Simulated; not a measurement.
Computed results, one entry a study.

Cr(100) / 5.25 Å vacuum / Cr(100): current against voltage. The cell holds 34 atoms: 34 Cr. Its edges and angles: a = 2.884 Å, b = 2.884 Å, c = 65.392 Å, α = 90.0°, β = 90.0°, γ = 90.0°. It derives from Cr. Regions: left lead, 17 atoms (17 Cr); right lead, 17 atoms (17 Cr). Vacuum lies along c. The calculation used plane-wave DFT, PBE, PAW files; density and current solved under bias between two reservoirs (Landauer), atoms on ideal sites; PAW set soft_1 (and 2 further levels or steps), with cutoff 420 eV, 7×7×1 k-mesh, Fermi-Dirac occupations, smearing width 0.1 eV, left face Cr(100), right face Cr(100), gap 5.25 A, plane to plane, PAW set soft 1 in one of its runs. The conductance at 0 V is 1.0e14 S/m² and the current density at 0.3 V is 2.64e13 A/m². The current density at 0.6 V is 4.08e13 A/m², the current density at 1 V is 6.15e13 A/m² and the current density at 1.5 V is 8.87e13 A/m². The current density at 2 V is 1.14e14 A/m² and the voltage drop at 2 V is 1.90 V. It took 2 runs, 1.5 h in all on 4 threads of Arm Neoverse V1, shared host (the runs of this entry). The junction passes 1.1e14 A/m² at 2 V and has a conductance of 1.0e14 S/m² at 0 V. With 0.11 G0 per surface cell the junction lies between tunnelling and contact. This run has no spin polarisation, although Cr can carry a moment. The program's warnings: xc potential rough in thin density. The runs have no spin polarisation, although Cr can order magnetically, which would change the channels.

[Hosts, paths, dates, database ids (printed as entryN), source tags and the programs' standing remarks are cut or masked in the printed files.]
